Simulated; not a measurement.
# Li2O (111) on Al(111): work function and capacitance, part 4 of 6

Aim: how a film of Li2O (111) changes the work function of Al(111), and how thick it looks to a field.

Plane-wave DFT, PBE-D3(BJ), built-in PAW.

So far. Step 6 (Field on, atoms free, 25 atoms, units 1, field 0.1 V/Å): The dipole is 0.370 e·Å. Step 7 (Relaxing in the field, 25 atoms, units 1, field -0.1 …): The dipole is -0.0491 e·Å.

## Step 8: Film on the metal, relaxed, 34 atoms, units 2

System of this step: 2 units of Li2O (111) on Al(111). The cell holds 34 atoms: 16 Al, 12 Li and 6 O. Its edges and angles: a = 5.658 Å, b = 5.658 Å, c = 31.176 Å, α = 90.0°, β = 90.0°, γ = 120.0°. Regions: metal, 16 atoms (16 Al); film, 18 atoms (12 Li and 6 O). Vacuum lies along c.

The next thickness, treated alike, to see whether the work function has settled and what the added layers screen.

Input file input.yaml:

```yaml
crystal:
  lattice:
    - [5.6583213099, 0.0, 0.0]
    - [-2.8291606562, 4.9002499864, 0.0]
    - [0.0, 0.0, 31.1760343639]
  atoms:
    - { symbol: Al, position: [0.0, 0.0, 0.2886832846] }
    - { symbol: Al, position: [0.0, 0.5, 0.2886832846] }
    - { symbol: Al, position: [0.5, 0.0, 0.2886832846] }
    - { symbol: Al, position: [0.5, 0.5, 0.2886832846] }
    - { symbol: Al, position: [0.33333333, 0.16666667, 0.3644187776] }
    - { symbol: Al, position: [0.33333333, 0.66666667, 0.3644187776] }
    - { symbol: Al, position: [0.83333333, 0.16666667, 0.3644187776] }
    - { symbol: Al, position: [0.83333333, 0.66666667, 0.3644187776] }
    - { symbol: Al, position: [0.16666667, 0.33333333, 0.4401542706] }
    - { symbol: Al, position: [0.16666667, 0.83333333, 0.4401542706] }
    - { symbol: Al, position: [0.66666667, 0.33333333, 0.4401542706] }
    - { symbol: Al, position: [0.66666667, 0.83333333, 0.4401542706] }
    - { symbol: Al, position: [0.0, 0.0, 0.5158897636] }
    - { symbol: Al, position: [0.0, 0.5, 0.5158897636] }
    - { symbol: Al, position: [0.5, 0.0, 0.5158897636] }
    - { symbol: Al, position: [0.5, 0.5, 0.5158897636] }
    - { symbol: Li, position: [0.1666666667, 0.3333333333, 0.5829797589] }
    - { symbol: Li, position: [0.4999999967, 3.3e-09, 0.5829797589] }
    - { symbol: Li, position: [0.8333333367, 0.6666666633, 0.5829797589] }
    - { symbol: O, position: [0.1666666667, 0.6666666733, 0.6043692517] }
    - { symbol: O, position: [0.4999999967, 0.3333333433, 0.6043692517] }
    - { symbol: O, position: [0.8333333367, 3.3e-09, 0.6043692517] }
    - { symbol: Li, position: [0.1666666667, 3.3e-09, 0.6257587444] }
    - { symbol: Li, position: [0.4999999967, 0.6666666733, 0.6257587444] }
    - { symbol: Li, position: [0.8333333367, 0.3333333333, 0.6257587444] }
    - { symbol: Li, position: [0.1666666667, 0.6666666733, 0.6685377299] }
    - { symbol: Li, position: [0.4999999967, 0.3333333433, 0.6685377299] }
    - { symbol: Li, position: [0.8333333367, 3.3e-09, 0.6685377299] }
    - { symbol: O, position: [0.1666666667, 3.3e-09, 0.6899272227] }
    - { symbol: O, position: [0.4999999967, 0.6666666733, 0.6899272227] }
    - { symbol: O, position: [0.8333333367, 0.3333333333, 0.6899272227] }
    - { symbol: Li, position: [0.1666666667, 0.3333333333, 0.7113167154] }
    - { symbol: Li, position: [0.4999999967, 3.3e-09, 0.7113167154] }
    - { symbol: Li, position: [0.8333333367, 0.6666666633, 0.7113167154] }
kpoints:
  mp_grid: { grid: [6, 6, 1] }
hamiltonian:
  xc: pbe
  dispersion: d3bj
scf:
  occupations: { method: fermi_dirac, width: 0.1 }
  convergence: { dr2_threshold: 1.0e-09 }
efield:
  axis: 3
  dipole_correction: true
  ramp_position: 0.97
  ramp_width: 0.06
relax:
  f_tol: 0.005
  max_steps: 90
  constraints: [{ sites: [0, 1, 2, 3, 4, 5, 6, 7] }]
output:
  dos: { projected: true, e_range: [-8, 6] }
  bader: true
  write_potential: true
  write_density: true
  volumetric_format: npy
  elf: true
```

Command:

```console
dft run input.yaml --threads 4 --pin off --max-ram 8192MiB --backend cpu --events-out ev --progress --plain --runs-dir out
```

Numbers of over 12 decimals in the logs are rounded to 6 here.

The log of the run:

```text
[...]
Crystal: 34 atoms, lattice volume = 864.424 Å³
Basis set: ecut = 420 eV, 16965 PW (Γ), exchange–correlation on 80×80×432 points (8 copies of the dense FFT grid, shifted against one another)
Bands: 94, of which v1, the nominal top of the filled ones, is band 60 counted from 1 (59 counted from 0)
Symmetry: 3 space group operations
[...]
k-points: 8 of 36 (time reversal used)
[...]
SCF iter   1: F=—  HF=-14481.880450 eV  |F-HF|=—  |Δ(HF+E_count)|=         —  Δρ=1.65e-3  dr2=2.27e-1  ethr=1.77e-3  p=0.328 e·Å  D=6.87e-2 V/Å  ΔV_dip=-2.14 eV  dr2_dipole=2.40e-2  V_vac-E_F(+/−)=1.85/3.99 eV  ⟨swp⟩=11.0  Hψ=4365  notcnv=0  defer=42
[...]
SCF iter  11: F=-14481.869950 eV  HF=-14481.869950 eV  |F-HF|=6.42e-10  |Δ(HF+E_count)|=   6.61e-9  Δρ=1.32e-7  dr2=1.68e-10  ethr=1.00e-12  p=0.343 e·Å  D=7.18e-2 V/Å  ΔV_dip=-2.24 eV  dr2_dipole=8.45e-12  V_vac-E_F(+/−)=1.78/4.02 eV  ⟨swp⟩=18.1  Hψ=4972  notcnv=0
SCF 1 converged in 11 iterations: F = -14481.869950 eV  dr2 = 1.68e-10
[...]
relax step   1: F+E_penalty+E_count = -14481.86994990 eV  Δ(F+E_penalty+E_count) = +0.000e0 eV  max|allowed force component| = 3.071e0 eV/Å  Δτ_max = 0.0000 Å  (11 SCF iters, accepted)
[...]
SCF iter  11: F=-14482.514174 eV  HF=-14482.514174 eV  |F-HF|=7.17e-10  |Δ(HF+E_count)|=   1.49e-8  Δρ=1.83e-7  dr2=5.73e-10  ethr=1.00e-12  p=0.254 e·Å  D=5.33e-2 V/Å  ΔV_dip=-1.66 eV  dr2_dipole=8.46e-11  V_vac-E_F(+/−)=2.31/3.97 eV  ⟨swp⟩=16.2  Hψ=4727  notcnv=0
SCF 2 converged in 11 iterations: F = -14482.514174 eV  dr2 = 5.73e-10
relax step   2: F+E_penalty+E_count = -14482.51417399 eV  Δ(F+E_penalty+E_count) = -6.442e-1 eV  max|allowed force component| = 1.556e0 eV/Å  Δτ_max = 0.1965 Å  (11 SCF iters, accepted)
[...]
SCF iter  11: F=-14482.784646 eV  HF=-14482.784646 eV  |F-HF|=1.30e-9  |Δ(HF+E_count)|=   1.18e-8  Δρ=1.55e-7  dr2=2.84e-10  ethr=1.00e-12  p=0.196 e·Å  D=4.10e-2 V/Å  ΔV_dip=-1.28 eV  dr2_dipole=4.16e-12  V_vac-E_F(+/−)=2.68/3.96 eV  ⟨swp⟩=15.9  Hψ=4862  notcnv=0
SCF 3 converged in 11 iterations: F = -14482.784646 eV  dr2 = 2.84e-10
[...]
relax step   3: F+E_penalty+E_count = -14482.78464556 eV  Δ(F+E_penalty+E_count) = -2.705e-1 eV  max|allowed force component| = 2.758e-1 eV/Å  Δτ_max = 0.1803 Å  (11 SCF iters, accepted)
[...]
relax step   4: F+E_penalty+E_count = -14482.81146420 eV  Δ(F+E_penalty+E_count) = -2.682e-2 eV  max|allowed force component| = 1.650e-1 eV/Å  Δτ_max = 0.1516 Å  (11 SCF iters, accepted)
[...]
relax step   5: F+E_penalty+E_count = -14482.82267124 eV  Δ(F+E_penalty+E_count) = -1.121e-2 eV  max|allowed force component| = 4.979e-2 eV/Å  Δτ_max = 0.0530 Å  (10 SCF iters, accepted)
[...]
relax step   6: F+E_penalty+E_count = -14482.82379324 eV  Δ(F+E_penalty+E_count) = -1.122e-3 eV  max|allowed force component| = 1.457e-2 eV/Å  Δτ_max = 0.0219 Å  (9 SCF iters, accepted)
SCF iter   1: F=—  HF=-14482.827039 eV  |F-HF|=—  |Δ(HF+E_count)|=         —  Δρ=6.96e-4  dr2=1.45e-2  ethr=8.25e-5  p=0.182 e·Å  D=3.80e-2 V/Å  ΔV_dip=-1.19 eV  dr2_dipole=5.01e-4  V_vac-E_F(+/−)=2.80/3.98 eV  ⟨swp⟩=2.0  Hψ=1405  notcnv=0  defer=120
[...]
SCF iter   9: F=-14482.824046 eV  HF=-14482.824046 eV  |F-HF|=8.20e-10  |Δ(HF+E_count)|=   6.33e-9  Δρ=1.94e-7  dr2=5.11e-10  ethr=1.00e-12  p=0.180 e·Å  D=3.77e-2 V/Å  ΔV_dip=-1.17 eV  dr2_dipole=7.08e-11  V_vac-E_F(+/−)=2.81/3.99 eV  ⟨swp⟩=12.0  Hψ=4438  notcnv=0
SCF 7 converged in 9 iterations: F = -14482.824046 eV  dr2 = 5.11e-10
[...]
relax step   7: F+E_penalty+E_count = -14482.82404612 eV  Δ(F+E_penalty+E_count) = -2.529e-4 eV  max|allowed force component| = 4.525e-3 eV/Å  Δτ_max = 0.0161 Å  (9 SCF iters, accepted)
[...]
SCF converged after 9 iterations
Free energy (F): -14482.824046 eV
[...]
Internal energy: -14482.578023 eV  (E = F + TS)
E sigma→0 (E₀):  -14482.701035 eV
Entropy (-TS):   -0.246023 eV (-7.236 meV/atom)
Fermi energy:    1.381429 eV
Dipole field:    D = 0.037690 V/Å  (p = 0.180051 e·Å, saw-weighted, corrected)
Work function:   Φ+ = 2.8141 eV   Φ− = 3.9891 eV
[...]
--- Forces (eV/Å), atoms counted from 1 ---
  atom   1  Al    -0.00453891    -0.00569326     0.12711701
  atom   2  Al    -0.00266105     0.00677744     0.12711701
  atom   3  Al    -0.00000000    -0.00000000     0.10928363
  atom   4  Al     0.00719996    -0.00108418     0.12711701
  atom   5  Al     0.00509459     0.00750121    -0.10111920
  atom   6  Al    -0.00904353     0.00066144    -0.10111920
  atom   7  Al     0.00394894    -0.00816265    -0.10111920
  atom   8  Al    -0.00000000    -0.00000000    -0.19338829
  atom   9  Al     0.00000000     0.00000000     0.00125589
  atom  10  Al    -0.00039869    -0.00057327     0.00155722
  atom  11  Al    -0.00029712     0.00063191     0.00155722
  atom  12  Al     0.00069581    -0.00005864     0.00155722
  atom  13  Al    -0.00158862     0.00003818     0.00032467
  atom  14  Al     0.00082738     0.00135670     0.00032467
  atom  15  Al     0.00000000     0.00000000    -0.00304428
  atom  16  Al     0.00076125    -0.00139488     0.00032467
  atom  17  Li     0.00000000     0.00000000     0.00134562
  atom  18  Li     0.00000000    -0.00000000    -0.00452496
  atom  19  Li     0.00000000    -0.00000000     0.00100664
  atom  20  O     -0.00210867    -0.00360422     0.00110105
  atom  21  O     -0.00206701     0.00362827     0.00110105
  atom  22  O      0.00417568    -0.00002405     0.00110105
  atom  23  Li    -0.00023972    -0.00004698    -0.00011447
  atom  24  Li     0.00016054    -0.00018412    -0.00011447
  atom  25  Li     0.00007918     0.00023109    -0.00011447
  atom  26  Li     0.00130034     0.00210627     0.00180155
  atom  27  Li     0.00117392    -0.00217927     0.00180155
  atom  28  Li    -0.00247426     0.00007299     0.00180155
  atom  29  O     -0.00244007     0.00000003    -0.00246137
  atom  30  O      0.00122001    -0.00211318    -0.00246137
  atom  31  O      0.00122006     0.00211315    -0.00246137
  atom  32  Li     0.00000000     0.00000000     0.00110635
  atom  33  Li     0.00000000     0.00000000     0.00123868
  atom  34  Li     0.00000000     0.00000000     0.00106242
  max |Σ_I F_I| component: 3.90e-5 eV/Å
--- Band table (eV; the first three rows and the last of 8) ---
  k-point 0: bands = [... 56 lower, -0.1460, 0.1133, 0.1133, 1.0226, 1.2030, 1.3332, 1.3440, 1.3440, ... 30 higher]
  k-point 1: bands = [... 56 lower, 0.0578, 0.1826, 0.2368, 0.6293, 0.7570, 1.1657, 1.2192, 1.8666, ... 30 higher]
  k-point 2: bands = [... 56 lower, 0.4470, 0.4965, 1.0219, 1.5643, 1.6393, 1.6508, 2.0665, 2.1885, ... 30 higher]
  k-point 7: bands = [... 56 lower, 0.0900, 0.6981, 0.7094, 1.7933, 2.5296, 2.5812, 2.6558, 3.2649, ... 30 higher]
--- Relaxed structure (7 steps of the walk, 7 accepted, 0 SCFs on fresh bases) ---
  F+E_penalty+E_count = -14482.82404612 eV   max|allowed force component| = 4.525e-3 eV/Å
  atoms:
[...]
- { symbol: Al, position: [5.551115123125783e-17, 0.5, 0.288683] }
    - { symbol: Al, position: [0.500000, 6.130734494363026e-17, 0.288683] }
    - { symbol: Al, position: [0.5, 0.500000, 0.288683] }
    - { symbol: Al, position: [0.333333, 0.166667, 0.364419] }
    - { symbol: Al, position: [0.333333, 0.666667, 0.364419] }
    - { symbol: Al, position: [0.833333, 0.166667, 0.364419] }
    - { symbol: Al, position: [0.833333, 0.666667, 0.364419] }
    - { symbol: Al, position: [0.166667, 0.333333, 0.437498] }
    - { symbol: Al, position: [0.162885, 0.831886, 0.436855] }
    - { symbol: Al, position: [0.669000, 0.337115, 0.436855] }
    - { symbol: Al, position: [0.668114, 0.831000, 0.436855] }
    - { symbol: Al, position: [-0.00510158, 0.000230381, 0.512817] }
    - { symbol: Al, position: [0.00533196, 0.505102, 0.512817] }
    - { symbol: Al, position: [0.500000, 6.130734494363026e-17, 0.506710] }
    - { symbol: Al, position: [0.499770, 0.494668, 0.512817] }
    - { symbol: Li, position: [0.166667, 0.333333, 0.593701] }
    - { symbol: Li, position: [0.500000, 8.804548697117757e-18, 0.594560] }
    - { symbol: Li, position: [0.833333, 0.666667, 0.593639] }
    - { symbol: O, position: [0.165391, 0.665556, 0.614459] }
    - { symbol: O, position: [0.500165, 0.334609, 0.614459] }
    - { symbol: O, position: [0.834444, -0.000165091, 0.614459] }
    - { symbol: Li, position: [0.165479, -0.000107322, 0.634995] }
    - { symbol: Li, position: [0.500107, 0.665586, 0.634995] }
    - { symbol: Li, position: [0.834414, 0.334521, 0.634995] }
    - { symbol: Li, position: [0.166465, 0.666488, 0.677642] }
    - { symbol: Li, position: [0.500023, 0.333535, 0.677642] }
    - { symbol: Li, position: [0.833512, -2.316760068290863e-5, 0.677642] }
    - { symbol: O, position: [0.166853, 2.356132094465197e-5, 0.698963] }
    - { symbol: O, position: [0.499976, 0.666829, 0.698963] }
    - { symbol: O, position: [0.833171, 0.333147, 0.698963] }
    - { symbol: Li, position: [0.166667, 0.333333, 0.718276] }
    - { symbol: Li, position: [0.500000, 8.804548697117757e-18, 0.718259] }
    - { symbol: Li, position: [0.833333, 0.666667, 0.718276] }
--- Bader charges: 34 sites ---
  site symbol  charge [e]  shift [e]
     0     Al      0.0271     0.0000
     1     Al      0.0271     0.0000
     2     Al      0.0233     0.0000
     3     Al      0.0271     0.0000
     4     Al     -0.0337     0.0000
     5     Al     -0.0337     0.0000
     6     Al     -0.0337     0.0000
     7     Al     -0.0192     0.0000
     8     Al     -0.0350     0.0000
     9     Al     -0.0072     0.0001
    10     Al     -0.0072     0.0001
    11     Al     -0.0072     0.0001
    12     Al      0.0297     0.0000
    13     Al      0.0297     0.0000
    14     Al     -0.1585     0.0003
    15     Al      0.0297     0.0000
    16     Li      0.8604     0.0007
    17     Li      0.8618     0.0007
    18     Li      0.8597     0.0007
    19      O     -1.6676     0.0016
    20      O     -1.6676     0.0016
    21      O     -1.6676     0.0016
    22     Li      0.8524     0.0009
    23     Li      0.8524     0.0009
    24     Li      0.8524     0.0009
    25     Li      0.8514     0.0009
    26     Li      0.8514     0.0009
    27     Li      0.8514     0.0009
    28      O     -1.7196     0.0016
    29      O     -1.7196     0.0016
    30      O     -1.7196     0.0016
    31     Li      0.8701     0.0007
    32     Li      0.8700     0.0008
    33     Li      0.8701     0.0007
  estimated error of the sums over rays = 4.1e-4 e
```

Wall time 11 min (4 threads of AMD EPYC (Zen 3), shared host); peak memory 2.2 GiB.

Step by step:

| step | energy less that of the first step (eV) | largest force component (eV/Å) |
| --- | --- | --- |
| 1 | 0.0000 | 3.0711 |
| 2 | -0.6442 | 1.5558 |
| 3 | -0.9147 | 0.2758 |
| 4 | -0.9415 | 0.1650 |
| 5 | -0.9527 | 0.0498 |
| 6 | -0.9538 | 0.0146 |
| 7 | -0.9541 | 0.0045 |

The run keeps the 3 symmetry operations that it works with, so distortions that break them were not tested.

The atoms that moved most (Å):

```csv
atom,dx,dy,dz,length
Li18,0.000,0.000,0.361,0.361
Li17,0.000,0.000,0.334,0.334
Li19,0.000,0.000,0.332,0.332
O20,-0.004,-0.005,0.315,0.315
O22,0.007,-0.001,0.315,0.315
O21,-0.003,0.006,0.315,0.315
Li24,0.004,-0.005,0.288,0.288
Li23,-0.006,-0.001,0.288,0.288
```

Numbers from this step:

```yaml
energy_at_zero_smearing: -14482.7010 eV
work_function_upper_face: 2.814 eV
work_function_lower_face: 3.989 eV
dipole_along_the_normal: 0.1801 e·Å
step_between_the_vacuum_levels: -1.175 eV
```

The density of states has structure finer than the step of the table below, so its rows give means over 0.25 eV, whole bins alone (the curve runs from -8 to 2 eV). Peaks (eV: height): -3.120: 43.5, -2.910: 35.8, -2.700: 37.1, -2.280: 38.4, -2.210: 38.5, -2.140: 47.5, -1.720: 49.4.

The density of states by energy, zero at the Fermi level; means over each step:

```csv
energy (eV),density of states (states/eV a cell)
-7.75,5.24
-7.50,3.68
-7.25,3.09
-7.00,2.87
-6.75,3.23
-6.50,5.50
-6.25,5.29
-6.00,3.53
-5.75,4.51
-5.50,2.39
-5.25,5.21
-5.00,6.77
-4.75,8.22
-4.50,2.07
-4.25,3.38
-4.00,6.39
-3.75,9.59
-3.50,15.6
-3.25,15.4
-3.00,18.9
-2.75,22.3
-2.50,19.7
-2.25,27.2
-2.00,18.5
-1.75,29.1
-1.50,16.5
-1.25,9.75
-1.00,6.93
-0.75,5.70
-0.50,8.78
-0.25,7.34
0.00,7.03
0.25,7.37
0.50,8.44
0.75,8.72
1.00,9.28
1.25,5.56
1.50,7.83
1.75,6.03
```

Projected DOS per atom over height of the atomic layer and energy from the Fermi level. Layers: Al4 Al4 Al4 Al4 Li3 O3 Li3 Li3 O3 Li3 from below.

Ten even steps from '0' (0.00 states/eV) to '9' (4.04 states/eV), each cell a mean:
```
0000000000
0000000000
1111000000
1001000000
1001000000
1001000000
0000000000
0000030030
1000070090
0000070060
0111050050
0000030020
1001010010
0000000000
0000000000
1001000000
0000000000
0000000000
0000000000
0000000000
0000000000
0000000000
```
Columns: height of the atomic layer (Å) from 9 to 22.4 (not evenly spaced); rows upwards: energy from the Fermi level (eV) from -7.95 to 1.95.

ELF in the ca plane at fractional y = 0.000, with atoms of Al and Li and O within 0.2 Å of it. It is the smooth field of the valence electrons, not physical close to the nuclei.

Ten even steps from '0' (0.00 × 1e-1) to '9' (9.73 × 1e-1), each cell a mean:
```
56666301145214788751001232210000000000000000
56655532454126866861485000000000000000000000
55555566653126854761597000000000000000000000
54554567652015887861142000000000000000000000
55655567763112567641000000000000000000000000
56666423675100112310000011000000000000000000
56665111366106840000000178400000000000000000
46665122266118960000000299600000000000000000
56666211476103520000011034100000000000000000
56665545764100000000246531110000000000000000
55554566653100000100378886532100000000000000
55554466653100002871487677642100000000000000
56655555665200004982486477642100000000000000
56666411255311110330378787542100000000000000
56666313146312464210146776421000000000000000
```
Columns run along c (16.0 Å, from fractional 0.43 to 0.94 of the cell), rows up along a (5.7 Å). Atoms in or near the plane, at fractional coordinates: Al at (0.51, 0.99), Al at (0.51, 0.50), Li at (0.59, 0.50), O at (0.61, 0.83), Li at (0.63, 0.17), Li at (0.68, 0.83), O at (0.70, 0.17), Li at (0.72, 0.50).

Electrostatic potential energy in the ca plane at fractional y = 0.000, with atoms of Al and Li and O within 0.2 Å of it. With pseudopotentials it is smooth inside the atoms' cores, unlike the true potential.

Ten even steps from '0' (-29 eV) to '9' (5 eV), each cell a mean:
```
53688888999888885466358999846998668999999999
35788778888777887433479998100696114899999999
78887556887656788766789998100585003899999999
88886445787545788888899999512897436899999999
67887556887656788767899999989999888899999999
35788778888778886444689886689999998756899999
53688888999888874564478841158999997302689999
63689889999989873575478840048999997201689999
44788888998888874444578863368999998534789999
56887667888767887545789988888899999888999999
88887546787545788888899999987679985589999999
88887546787545788888899999972137930049999999
56887667888667888655689999961027920039999999
44788888998888886344468999984358961179999999
63689889999889985466458999998889998999999999
```
Columns run along c (16.0 Å, from fractional 0.30 to 0.81 of the cell; values clipped at the 3rd and 97th percentile), rows up along a (5.7 Å). Atoms in or near the plane, at fractional coordinates: Al at (0.51, 0.99), Al at (0.51, 0.50), Li at (0.59, 0.50), O at (0.61, 0.83), Li at (0.63, 0.17), Li at (0.68, 0.83), O at (0.70, 0.17), Li at (0.72, 0.50).

Valence density in the ca plane at fractional y = 0.000, with atoms of Al and Li and O within 0.2 Å of it. It is the smooth field of the valence electrons, not physical close to the nuclei.

Values in e/Å³, 8 rows by 16 columns, each cell a mean:
```
0.2 0.2 0.1 0.1 0.1 2.1 1.3 1.1 0.4 0.0 0.0 0.0 0.0 0.0 0.0 0.0
0.2 0.2 0.2 0.1 0.1 3.4 2.0 2.6 0.9 0.0 0.0 0.0 0.0 0.0 0.0 0.0
0.2 0.2 0.2 0.1 0.1 0.5 0.3 0.1 0.1 0.0 0.0 0.0 0.0 0.0 0.0 0.0
0.2 0.2 0.1 0.1 0.5 2.7 0.1 0.0 1.0 2.2 0.0 0.0 0.0 0.0 0.0 0.0
0.2 0.2 0.1 0.1 0.3 1.5 0.0 0.1 0.6 1.2 0.0 0.0 0.0 0.0 0.0 0.0
0.2 0.2 0.2 0.1 0.0 0.1 0.3 0.2 1.3 0.2 0.0 0.0 0.0 0.0 0.0 0.0
0.2 0.2 0.2 0.1 0.0 0.1 4.1 0.6 5.1 0.6 0.0 0.0 0.0 0.0 0.0 0.0
0.2 0.2 0.1 0.1 0.1 0.2 0.6 0.3 1.5 0.2 0.0 0.0 0.0 0.0 0.0 0.0
```
Columns run along c (16.0 Å, from fractional 0.43 to 0.94 of the cell), rows up along a (5.7 Å). Atoms in or near the plane, at fractional coordinates: Al at (0.51, 0.99), Al at (0.51, 0.50), Li at (0.59, 0.50), O at (0.61, 0.83), Li at (0.63, 0.17), Li at (0.68, 0.83), O at (0.70, 0.17), Li at (0.72, 0.50).

The relaxation took 7 steps and lowered the energy by 0.95 eV; the largest force on the free atoms ends at 0.0045 eV/Å.

The work function is now 2.81 eV, -1.24 eV from the bare metal.

[end of part 4 of 6]

[Logs are printed without paths, hosts, clocks, repeated set-up lines and the standing remarks that a program may print on its own settings, such as how far it seeks lower states.]

[Hosts, paths, dates, database ids (printed as entryN), source tags and the programs' standing remarks are cut or masked in the printed files.]

[Maps of the electrostatic potential energy from the program leave out the sawtooth potential of an applied field or a dipole correction, so their vacuum need not be flat; planar profiles and work functions include it.]
